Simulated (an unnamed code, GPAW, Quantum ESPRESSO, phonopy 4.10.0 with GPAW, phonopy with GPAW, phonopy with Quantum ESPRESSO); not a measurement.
# SiPb (Fm-3m): bases and programs for finite displacements, part 2 of 2

Wanted: supercells of SiPb (Fm-3m) of one size, with several sources of forces.

Quantum ESPRESSO 7.5; DFT PBE, scalar-relativistic, plane waves, SSSP efficiency pseudopotentials (first level; the others are named where they enter).

So far, highest frequency (cm⁻¹): step 5 (from forces to phonons, Quantum ESPRESSO PBE (own cell)) 189.

The structure was built from a prototype and need not be the compound's stable phase.

### 7. From forces to phonons, GPAW PBE dzp (continued)

Level of this step: DFT PBE, scalar-relativistic, numerical atomic orbitals (dzp), GPAW PAW setups (phonopy 4.10.0 with GPAW).

Phonopy, no LO-TO term. The phonon branches at the labelled points (cm⁻¹):

```csv
point,branch 1,branch 2,branch 3,branch 4,branch 5,branch 6
Γ,0,0,0,175,175,175
halfway,-1,-1,69,170,179,179
X,15,15,36,191,191,196
halfway,25,32,34,187,190,195
U,30,43,54,176,188,191
jump to K,30,43,54,176,188,191
halfway,4,58,70,155,177,177
Γ,0,0,0,175,175,175
halfway,41,41,58,163,163,182
L,66,66,82,147,147,188
halfway,47,49,72,161,172,190
W,25,25,70,174,190,190
halfway,18,33,48,184,190,194
X,15,15,36,191,191,196
```

The phonon branches as a text plot (rows in cm⁻¹):

```
    192 |          *********                        *************
    184 |       ***     * *****            *********   ***   **
    175 |********        *     ************           *  ****
    167 |   ****          **      **      ***        * **
    159 |                   **  **           **     ***
    150 |                     **               ******
    142 |
    133 |
    125 |
    117 |
    108 |
    100 |
     91 |
     83 |                                       ****
     75 |                    ***              **    *****
     66 |     ***         ********           *   ***     ****
     58 |    *   *          *   *           *  **   **       *
     50 |   *     *      ***     **        * **      **
     41 |          **   **        **      * *          *      *
     33 |  *         *****         *     * *            **  *****
     24 |             **  ***       *   ***               ***  *
     16 | *        ****      **      ** *                    ****
      8 |       ***            **    **
     -1 |*******                 *******
         Γ           X  U|K            Γ         L        W     X
```

The phonon density of states has structure finer than the step of the table below, so its rows give means over 10 cm⁻¹, whole bins alone (the curve runs from -14.9 to 212 cm⁻¹). Peaks (cm⁻¹: height): Pb 35.0: 0.0432, 45.0: 0.0428, 62.1: 0.0610, 69.2: 0.0602, 189.0: 0.0106; Si 187.6: 0.116.

Phonopy on the run's constants, 17x17x17 mesh, Gaussian sigma 2.0 cm-1. Phonon density of states against wavenumber; means over each step; values in 1/cm⁻¹/cell:

```csv
wavenumber (cm⁻¹),Pb,Si
0,0.00289,4.5e-4
10,0.0147,0.00226
20,0.0285,0.00428
30,0.0365,0.00510
40,0.0380,0.00451
50,0.0408,0.00350
60,0.0522,0.00226
70,0.0514,0.00110
80,0.0102,1.7e-4
90,1.8e-5,0
100,0,0
110,0,0
120,0,0
130,0,0
140,1.2e-6,1.9e-4
150,4.8e-4,0.0192
160,0.00251,0.0428
170,0.00501,0.0553
180,0.00785,0.0764
190,0.00765,0.0801
200,2.8e-4,0.00217
```

The highest mode goes from 189 cm⁻¹ in the first level to 196 cm⁻¹ in the same cell.

### 8. Side by side: Quantum ESPRESSO PBE SSSP efficiency 45 (own cell) and GPAW PBE dzp

Modes are matched by rank at each shared wavevector, so modes of unlike symmetry can be paired where their order differs.

Numbers from this step:

```
root-mean-square difference             : 5.01 cm⁻¹
largest difference                      : 9.71 cm⁻¹
root-mean-square difference on the path : 5 cm⁻¹
largest difference on the path          : 9.7 cm⁻¹
```

The 12 of 15 modes that differ most. Frequencies side by side:

```csv
q (reciprocal lattice),mode,Quantum ESPRESSO PBE SSSP efficiency 45 (own cell) (cm⁻¹),GPAW PBE dzp (cm⁻¹)
-0.5 0 0,1,63.3,65.59
-0.5 0 0,2,63.3,65.59
-0.5 0 0,3,79.17,82.05
-0.5 0 0,4,140.9,146.8
-0.5 0 0,5,140.9,146.8
-0.5 0 0,6,184.6,187.5
-0.5 -0.5 0,1,10.15,14.68
-0.5 -0.5 0,2,10.15,14.68
-0.5 -0.5 0,3,35.68,35.81
-0.5 -0.5 0,4,181.7,191.4
-0.5 -0.5 0,5,181.7,191.4
-0.5 -0.5 0,6,189.2,196.3
```

Lines: Quantum ESPRESSO PBE SSSP efficiency 45 (own cell). The phonon branches at the labelled points (cm⁻¹):

```csv
point,branch 1,branch 2,branch 3,branch 4,branch 5,branch 6
Γ,0,0,0,175,175,175
halfway,-5,-5,68,167,175,175
X,10,10,36,182,182,189
halfway,22,29,34,178,181,188
U,30,40,52,167,180,184
K,30,40,52,167,180,184
halfway,5,55,67,151,173,175
Γ,0,0,0,175,175,175
halfway,39,39,56,160,160,180
L,63,63,79,141,141,185
halfway,46,47,69,153,165,184
W,25,25,66,165,182,182
halfway,15,33,45,174,181,186
X,10,10,36,182,182,189
```

The same for GPAW PBE dzp:

```csv
point,branch 1,branch 2,branch 3,branch 4,branch 5,branch 6
Γ,0,0,0,175,175,175
X,15,15,36,191,191,196
U,30,43,54,176,188,191
K,30,43,54,176,188,191
Γ,0,0,0,175,175,175
L,66,66,82,147,147,188
W,25,25,70,174,190,190
X,15,15,36,191,191,196
```

The first set of phonon branches as a text plot (rows in cm⁻¹):

```
    192 |           ***                                        **
    184 |         **********                *********************
    175 |**********    ** ******************           **    **
    167 |   *****        *         *      **          *  ****
    158 |                 **     **         **       * **
    150 |                   *****             **    ***
    142 |                                       *****
    133 |
    125 |
    116 |
    108 |
    100 |
     91 |
     83 |                                        *
     74 |                    ***               ** ****
     66 |     ***           * * *            **  ***  ******
     57 |    *   *        **** ***          *  **  **       *
     49 |   *     *      ***     **        * **      **      *
     41 |          **   **        **      * *          *      *
     32 |  *         *****         *     * *            **  *****
     24 |              *  ***       *   ***               ***  *
     15 | *           *      **      ** *                    ****
      7 |        *****         **    **                         *
     -1 |********                *******
         Γ           X   K             Γ         L        W     X
```

Differences on the mesh leave out the acoustic modes at Γ and count each listed wavevector once.

The largest difference on the solved modes is 9.7 cm⁻¹, 5.1 % of the first level's highest frequency, between 182 and 191 cm⁻¹ as paired by rank.

### 9. All levels side by side

Results are set side by side.

No LO-TO term in any row. Ladder, by row:

```csv
level,volume (Å³/atom),highest (cm⁻¹),mean of the real modes (cm⁻¹),"deepest imaginary point, path included (cm⁻¹; 0: none)",zero-point energy (eV/cell),supercell
Quantum ESPRESSO PBE SSSP efficiency 45 (own cell),25.21,189.2,107.9,-5.6,–,2x2x2
GPAW PBE dzp,25.21,196.3,111.6,-5,–,2x2x2
```

The highest mode spans 189.2 to 196.3 cm⁻¹ over the rows.

### 10. Summary of results

| Property | Result |
| --- | --- |
| space group after relaxation | Fm-3m |
| highest optical zone-centre mode (no LO-TO term) (first level) | 175.1 cm⁻¹ |
| lowest mode on the q mesh (acoustic ones at the zone centre apart) (first level) | 10.2 cm⁻¹ |
| highest frequency, Quantum ESPRESSO PBE SSSP efficiency 45 (own cell) | 189.2 cm⁻¹ |
| highest frequency, GPAW PBE dzp | 196.3 cm⁻¹ |

What this shows: In the first level's cell, GPAW PBE dzp misses Quantum ESPRESSO PBE SSSP efficiency 45 by 2.6 % of its highest frequency (root mean square). With Quantum ESPRESSO PBE, SiPb is stable on the wavevectors solved, and its spectrum reaches 189 cm⁻¹. The levels ran on unlike k meshes (5×5×5 and 6×6×6), which enters the differences in a metal. Where modes are paired by rank, a crossing of modes can hide larger changes than these shares show. These are harmonic frequencies at zero temperature: anharmonic shifts and linewidths and thermal expansion are left out. Spin-orbit coupling is left out, which can matter for the heavy elements here. In a metal the frequencies hang on the k mesh and the smearing, most of all near Kohn anomalies. The q mesh stands for a supercell only 8.3 Å across, so branches between the solved wavevectors are rough. The structure is a hypothetical one, built on a prototype. The electrons are smeared by 0.1 eV in the forces, which acts like an electron temperature; in a metal or semimetal, modes can move by several per cent with it and with the k mesh.

Measured cost of this study's runs, whether or not they are used above (PBE, SiPb), on shared hosts:

| program | run | atoms | k-mesh | cutoff | basis | supercell | hardware | wall time |
| --- | --- | --- | --- | --- | --- | --- | --- | --- |
| unnamed code | SCF | 2 | 6×6×6 | 420 eV | – | – | 4 threads of Intel Xeon Platinum 8488C (Sapphire Rapids) | 0.5 s |

[Host names and launcher messages were left out of these logs when they were recorded.]

[Logs are printed without paths, hosts, clocks, repeated set-up lines and the standing remarks that a program may print on its own settings, such as how far it seeks lower states.]

[Hosts, paths, dates, database ids (printed as entryN), source tags and the programs' standing remarks are cut or masked in the printed files.]
